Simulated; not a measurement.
# CdCl2 (model cell, started as fluorite): a soft mode frozen in, part 3 of 3

Which phase does CdCl2 (model cell, started as fluorite) fall into along its unstable mode, and how much energy does it gain?

DFT LDA, scalar-relativistic, plane waves, PAW.

So far. Step 5 (Energy along the mode, all amplitudes (two of the runs …): The lowest of the steps tried is at 0.45 Å, 83.0 meV/atom below the parent; the bottom of the well need not coincide with a step. Step 7 (The new phase in its own primitive cell): The largest force component left is 0.66 meV/Å and the pressure is 0.005 GPa, within the tolerances set. The cell now holds 23.05 Å³/atom. The relaxed cell has a = 4.353, c = 7.297 Å (conventional setting).

The structure was built from a prototype and need not be the compound's stable phase.

**8. Modes of the new phase, k-mesh 6×6×4**

A relaxed structure may still be a saddle point, so its zone-centre modes are computed. The response to a homogeneous field gives the Born charges and the dielectric tensor, and its change with displacement the Raman tensors.

The input, input.yaml:

```yaml
crystal:
  lattice:
    - [4.3532507039, 0.0, 0.0]
    - [0.0, 4.3532507039, 0.0]
    - [0.0, 0.0, 7.2972094811]
  atoms:
    - { symbol: Cd, position: [0.5, 0.5, 0.5] }
    - { symbol: Cd, position: [0.0, 0.0, 0.0] }
    - { symbol: Cl, position: [0.0, 0.5, 0.6628118087] }
    - { symbol: Cl, position: [0.5, 0.0, 0.3371881913] }
    - { symbol: Cl, position: [0.0, 0.5, 0.1628118087] }
    - { symbol: Cl, position: [0.5, 0.0, 0.8371881913] }
kpoints:
  mp_grid: { grid: [6, 6, 4] }
hamiltonian:
  xc: lda
scf:
  occupations: { method: fixed }
output:
  eigenvalues: true
phonons:
  method: dfpt
  dielectric: true
  rigid_motions: translations
  raman: true
```

Command:

```bash
> dft run input.yaml --threads 4 --pin off --max-ram 7168MiB --backend cpu --events-out ev --progress --plain --runs-dir out
```

Numbers of over 12 decimals in the logs are rounded to 6 here.

The program printed:

```text
[...]
Crystal: 6 atoms, lattice volume = 138.288 Å³
Basis set: ecut = 420 eV, 2681 PW (Γ), exchange–correlation on 60×60×100 points (8 copies of the dense FFT grid, shifted against one another)
Bands: 41, of which v1, the nominal top of the filled ones, is band 34 counted from 1 (33 counted from 0)
Symmetry: 16 space group operations
k-points: 76 of 144 (irreducible under 1 space group operation, time reversal used)
[...]
SCF iter   1: F=—  HF=-20417.983660 eV  |F-HF|=—  |Δ(HF+E_count)|=         —  Δρ=8.80e-3  dr2=9.67e-2  ethr=1.77e-3  ⟨swp⟩=4.9  Hψ=10186  notcnv=0  defer=371
[...]
SCF iter   9: F=-20417.950396 eV  HF=-20417.950396 eV  |F-HF|=7.28e-12  |Δ(HF+E_count)|=  1.02e-10  Δρ=1.36e-7  dr2=2.85e-11  ethr=1.00e-12  ⟨swp⟩=12.5  Hψ=19373  notcnv=0
SCF 1 converged in 9 iterations: F = -20417.950396 eV  dr2 = 2.85e-11
[...]
DFPT response loops at Γ: preconditioner auto → Resta (q_TF=auto, 2.424 Å⁻¹)  ε∞=4.9 (no band partly filled); β = 1.00, the filter's whole step (`scf.mixing.beta` (0.50) is not read by the response loops at its default; to damp them type it under 1.00, their step now; it binds the ground state too); Broyden in place of MSR1
── the response to a field inside a basis, on 8×8×6 k-points: an SCF that follows is theirs, and a resumed run solves both again ──
Bands: 35, of which v1, the nominal top of the filled ones, is band 34 counted from 1 (33 counted from 0)
k-points: 30
[...]
Eigensolver: Dense (30 Hₖ)
SCF iter   1: F=—  HF=-20417.874305 eV  |F-HF|=—  |Δ(HF+E_count)|=         —  Δρ=3.90e-4  dr2=4.00e-5  ethr=1.00e-1
[...]
SCF iter   7: F=-20417.874318 eV  HF=-20417.874318 eV  |F-HF|=7.28e-12  |Δ(HF+E_count)|=  8.73e-11  Δρ=7.20e-8  dr2=1.12e-11  ethr=1.00e-12
SCF 1 converged in 7 iterations: F = -20417.874318 eV  dr2 = 1.12e-11
[...]
WARN: field response: ε∞ stands inside a basis, on 8×8×6 points; the force constants stand on the 6×6×4 k-mesh, whose period is 13.30 times the interband length at k = (0.0000, 0.0000, 0.0000), direct gap 2.621 eV, under 14: take them and everything formed from them as unconverged, and compare with a denser kpoints.mp_grid
SCF converged after 9 iterations
Free energy (F): -20417.950396 eV
[...]
Internal energy: -20417.950396 eV  (E = F + TS)
E sigma→0 (E₀):  -20417.950396 eV
Fermi energy:    4.754330 eV
[...]
--- Band table (eV; the first three rows and the last of 76) ---
  k-point 0: bands = [... 30 lower, 3.7215, 4.5022, 4.6563, 4.6563, 7.2769, 8.8270, 10.5907, 11.8548, ... 3 higher]
  k-point 1: bands = [... 30 lower, 4.0977, 4.3483, 4.6438, 4.6438, 7.7472, 8.7953, 10.6068, 11.3278, ... 3 higher]
  k-point 2: bands = [... 30 lower, 4.2737, 4.2737, 4.6231, 4.6231, 8.4920, 8.4920, 10.7354, 10.7354, ... 3 higher]
  k-point 75: bands = [... 30 lower, 4.2187, 4.2187, 4.4867, 4.4867, 10.5929, 10.5929, 12.9192, 12.9192, ... 3 higher]
--- Phonons (Γ-DFPT): 5 representative perturbations + reference, on 76 of 144 k-points (Σ response iterations 16) ---
  k mesh reduced under 1 symmetry operation, with k and −k counted as one. Each operation leaves every solved perturbation unchanged. A smaller set is not considered because the run solves the response to a homogeneous field
  ASR residual: 4.222e-5 → 0.000e0 eV/Å²; symmetrization residual: 1.834e-5 eV/Å²
  ASR residual per site (eV/Å²): 2.90e-5 2.90e-5 4.22e-5 4.22e-5 4.22e-5 4.22e-5
  Γ frequencies (cm⁻¹): 0.00 0.00 0.00 24.82 24.82 55.20 55.20 74.94 123.24 123.24 147.14 181.41 201.05 221.15 252.94 252.94 293.24 293.24
  ε∞ (high-frequency dielectric tensor):
        4.226385     0.000000     0.000000
        0.000000     4.226385     0.000000
        0.000000     0.000000     3.857048
  ε⁰ (static dielectric tensor: ions relaxed, cell fixed):
       46.425941    -0.000000    -0.000000
       -0.000000    46.425941     0.000000
       -0.000000     0.000000     7.847068
  ε⁰ − ε∞ (ionic part):
       42.199556    -0.000000    -0.000000
       -0.000000    42.199556     0.000000
       -0.000000     0.000000     3.990020
  softest optical mode at Γ: 24.82 cm⁻¹; the repairs (sum rule, projections) moved no ω² at Γ by more than (1.69 cm⁻¹)²
  Born effective charges Z* (e; rows j = field, columns β = displacement):
    site 0:
         2.56964    0.00000    0.00000
         0.00000    2.56964    0.00000
         0.00000   -0.00000    2.29737
    site 1:
         2.56964    0.00000   -0.00000
         0.00000    2.56964   -0.00000
        -0.00000   -0.00000    2.29737
    site 2:
        -1.77786   -0.00000   -0.00000
         0.00000   -0.79178   -0.00000
        -0.00000    0.00000   -1.14869
    site 3:
        -0.79178    0.00000   -0.00000
        -0.00000   -1.77786   -0.00000
        -0.00000    0.00000   -1.14869
    site 4:
        -0.79178    0.00000    0.00000
        -0.00000   -1.77786   -0.00000
        -0.00000    0.00000   -1.14869
    site 5:
        -1.77786   -0.00000    0.00000
         0.00000   -0.79178    0.00000
        -0.00000   -0.00000   -1.14869
  Z* charge neutrality: 6.230e-3 e pre-enforcement
  solved inside a basis spanned on kpoints, on 8×8×6 k-points transformed towards the longest dipole: ε∞ is read to err by 1.2e-2, Z* by 2.5e-2 e (field_mesh: kpoints solves on kpoints); Z* is corrected for what the basis lacks
  Raman tensors (in the event stream and the table raman_tensors.tsv): an entry may err by 3.8e-2 Å², one of the second-order susceptibility by 3.5e-19 pm/V (basis, points and sum rule); their sum over the sites missed zero by 8.882e-16 Å² ahead of its enforcement
  optical modes at Γ without the LO–TO term, one row a degenerate level:
      ω (cm⁻¹)  modes    IR ((D/Å)²/amu)  static Raman (Å⁴/amu)  depolarisation
         24.82      2             3.2553                 0.0000               —
         55.20      2             0.0000                 0.5360           0.750
         74.94      1             0.0000                 4.6227           0.750
        123.24      2             0.0000                46.6315           0.750
        147.14      1             5.6012                 0.0000               —
        181.41      1             0.0000                68.8688           0.008
        201.05      1             0.0000                 0.0000               —
        221.15      1             0.0000                 2.0293           0.750
        252.94      2            12.0255                 0.0000               —
        293.24      2             0.0000                 6.4256           0.750
  optical modes at Γ + LO–TO along q̂ = [1.0000, 0.0000, 0.0000]:
      ω (cm⁻¹)  modes    IR ((D/Å)²/amu)  static Raman (Å⁴/amu)  depolarisation
         24.82      1             1.6276                 0.0000               —
         55.20      2             0.0000                 0.5360           0.750
         70.33      1             0.8482                 0.0000               —
         74.94      1             0.0000                 4.6227           0.750
        123.24      2             0.0000                46.6315           0.750
        147.14      1             5.6012                 0.0000               —
        181.41      1             0.0000                68.8688           0.008
        201.05      1             0.0000                 0.0000               —
        221.15      1             0.0000                 2.0293           0.750
        252.94      1             6.0127                 0.0000               —
        293.24      2             0.0000                 6.4256           0.750
        295.86      1             6.7922                 0.0000               —
  optical modes at Γ + LO–TO along q̂ = [0.0000, 1.0000, 0.0000]:
      ω (cm⁻¹)  modes    IR ((D/Å)²/amu)  static Raman (Å⁴/amu)  depolarisation
         24.82      1             1.6276                 0.0000               —
         55.20      2             0.0000                 0.5360           0.750
         70.33      1             0.8482                 0.0000               —
         74.94      1             0.0000                 4.6227           0.750
        123.24      2             0.0000                46.6315           0.750
        147.14      1             5.6012                 0.0000               —
        181.41      1             0.0000                68.8688           0.008
        201.05      1             0.0000                 0.0000               —
        221.15      1             0.0000                 2.0293           0.750
        252.94      1             6.0127                 0.0000               —
        293.24      2             0.0000                 6.4256           0.750
        295.86      1             6.7922                 0.0000               —
  optical modes at Γ + LO–TO along q̂ = [0.0000, 0.0000, 1.0000]:
      ω (cm⁻¹)  modes    IR ((D/Å)²/amu)  static Raman (Å⁴/amu)  depolarisation
         24.82      2             3.2553                 0.0000               —
         55.20      2             0.0000                 0.5360           0.750
         74.94      1             0.0000                 4.6227           0.750
        123.24      2             0.0000                46.6315           0.750
        181.41      1             0.0000                68.8688           0.008
        201.05      1             0.0000                 0.0000               —
        209.88      1             5.6012                 0.0000               —
        221.15      1             0.0000                 2.0293           0.750
        252.94      2            12.0255                 0.0000               —
        293.24      2             0.0000                 6.4256           0.750
```

It took 4.1 min on 4 threads of Intel Xeon Platinum 8488C (Sapphire Rapids), shared host; peak memory 2 GiB; 15 min of CPU time.

Numbers from this step:

```
sum-rule residual before enforcement                    : 4.22e-5 eV/Å²
miss of the charge sum rule                             : 0.006230 e
estimated error of the dielectric tensor                : 0.01248
estimated error of the Born charges                     : 0.02546 e
point group                                             : 4/mmm
highest optical mode at the zone centre (no LO-TO term) : 293.2 cm⁻¹
lowest optical zone-centre mode                         : 24.82 cm⁻¹
mean high-frequency dielectric constant                 : 4.103
largest Born charge (third of the trace)                : 2.479 e
mean static dielectric constant                         : 33.57
top of the zone-centre spectrum with the field          : 295.9 cm⁻¹
```

Without the LO-TO term. Patterns of degenerate modes are one choice out of their space. The modes at Γ (shares of kinetic energy by element, %):

```
mode  frequency (cm⁻¹)  symmetry  Cd %  Cl %
   1               0.0  acoustic    61    39
   2               0.0  acoustic    61    39
   3               0.0  acoustic    61    39
   4              24.8        Eu    19    81
   5              24.8        Eu    19    81
   6              55.2        Eg    88    12
   7              55.2        Eg    88    12
   8              74.9       B1g    75    25
   9             123.2        Eg     0   100
  10             123.2        Eg     0   100
  11             147.1       A2u    39    61
  12             181.4       A1g     0   100
  13             201.1       B2u     0   100
  14             221.2       B1g    25    75
  15             252.9        Eu    20    80
  16             252.9        Eu    20    80
  17             293.2        Eg    11    89
  18             293.2        Eg    11    89
```

Displacements in mode 4 (24.8 cm⁻¹), the largest set to 1:
```
Cd1  0.23 -0.27  0.00
Cd2  0.23 -0.27  0.00
Cl3  0.11  1.00  0.00
Cl4 -0.84 -0.14  0.00
Cl5 -0.84 -0.14  0.00
Cl6  0.11  1.00  0.00
```

Displacements in mode 17 (293.2 cm⁻¹), the largest set to 1:
```
Cd1  0.00  0.20  0.00
Cd2  0.00 -0.20  0.00
Cl3  0.00  0.09  0.00
Cl4  0.00 -1.00  0.00
Cl5  0.00  1.00  0.00
Cl6  0.00 -0.09  0.00
```

Optical modes at the zone centre, without and with the macroscopic field of the longitudinal modes; each column is sorted by frequency, so a row need not hold one and the same mode. Modes with and without the field, by row:

```
rank among optical modes  no field (cm⁻¹)  q along (1, 0, 0) (cm⁻¹)  q along (0, 0, 1) (cm⁻¹)
                       1             24.8                      24.8                      24.8
                       2             24.8                      55.2                      24.8
                       3             55.2                      55.2                      55.2
                       4             55.2                      70.3                      55.2
                       5             74.9                      74.9                      74.9
                       6            123.2                     123.2                     123.2
                       7            123.2                     123.2                     123.2
                       8            147.1                     147.1                     181.4
                       9            181.4                     181.4                     201.1
                      10            201.1                     201.1                     209.9
                      11            221.2                     221.2                     221.2
                      12            252.9                     252.9                     252.9
                      13            252.9                     293.2                     252.9
                      14            293.2                     293.2                     293.2
                      15            293.2                     295.9                     293.2
```

Born charge (rows field, columns displacement) (e), principal values of the symmetric part by kind of site:

```
atom  atoms with these values    low  middle   high   mean
 Cd1                        2   2.30    2.57   2.57   2.48
 Cl3                        4  -1.78   -1.15  -0.79  -1.24
```

In full for Cd1:

```
2.57 0.00 0.00
0.00 2.57 0.00
0.00 0.00 2.30
```

High-frequency dielectric tensor:

```
4.23 0.00 0.00
0.00 4.23 0.00
0.00 0.00 3.86
```

Static dielectric tensor (ions relaxed, fixed cell):

```
46.43  0.00  0.00
 0.00 46.43  0.00
 0.00  0.00  7.85
```

Transverse modes. Infrared lines, with heights relative to the strongest:

```
position (cm⁻¹)  label  relative intensity
             25     Eu                  27
             55     Eg                 0.0
             75    B1g                 0.0
            123     Eg                 0.0
            147    A2u                  47
            181    A1g                 0.0
            201    B2u                 0.0
            221    B1g                 0.0
            253     Eu                 100
            293     Eg                 0.0
```

Activity x (w_L - w)^4 (n + 1)/w, 532 nm, 300 K; modes without the macroscopic field alone. Raman lines, with heights relative to the strongest:

```
position (cm⁻¹)  label  relative intensity
             25     Eu                 0.0
             55     Eg                 5.0
             75    B1g                  24
            123     Eg                 100
            147    A2u                 0.0
            181    A1g                  76
            201    B2u                 0.0
            221    B1g                 1.6
            253     Eu                 0.0
            293     Eg                 3.3
```

Before it was imposed, the acoustic sum rule was missed by 4.2e-5 eV/Å² and the charge sum rule by 0.0062 e. Small misses are needed for a sound result but don't prove that mesh and cutoff are converged. The lowest optical mode is real, 24.8 cm⁻¹.

The log warns of the k mesh: “the force constants stand on the 6×6×4 k-mesh, whose period is 13.30 times the interband length at k = (0.0000, 0.0000, 0.0000), direct gap 2.621 eV, under 14: take them and everything formed from them as unconverged”.

**9. Results**

```yaml
unstable_mode_of_the_parent: q = (0, -0.5, -0.5), 149i cm⁻¹
depth_at_the_lowest_point_sampled: 83.0 meV/atom
largest_atomic_shift_at_that_point: 0.45 Å
space_group_reached_within_0p01_a: P4_2/nmc
energy_gained_over_the_parent_first_relaxation_on_the_mesh_of_the_frozen_mode: 126 meV/atom
volume_per_atom_phase_reached: 23.0 Å³
gap_on_the_k_mesh_phase_reached: 2.52 eV
lowest_optical_zone_centre_mode_phase_reached: 24.8 cm⁻¹
highest_optical_mode_at_the_zone_centre_no_lo_to_term_phase_reached: 293 cm⁻¹
```

In words: Along this mode the structure falls into P4_2/nmc, 126 meV/atom below the parent. At the parent's cell the well is 83.01 meV/atom deep on the steps tried, with its lowest point at a shift of 0.45 Å. Relaxing atoms and cell changes the gain by +42.51 meV/atom against the lowest step (energies at zero smearing). The new phase has no imaginary mode at the zone centre of its cell; other wavevectors were not checked. Of the 2 patterns followed to their end from this parent, this one reaches the lowest energy. Each path keeps the symmetry of its pattern, so a lower phase may lie along a pattern not tried. With the field response the log warns that the k mesh is coarse for the force constants too, so the frequencies may not be converged. The program warns that the interpolation holds no quadrupole term, so branches close to Γ can be off in this crystal. The starting cell was built on a prototype and not taken from a measurement, so the phase need not exist.

[Logs are printed without paths, hosts, clocks, repeated set-up lines and the standing remarks that a program may print on its own settings, such as how far it seeks lower states.]

[Hosts, paths, dates, database ids (printed as entryN), source tags and the programs' standing remarks are cut or masked in the printed files.]
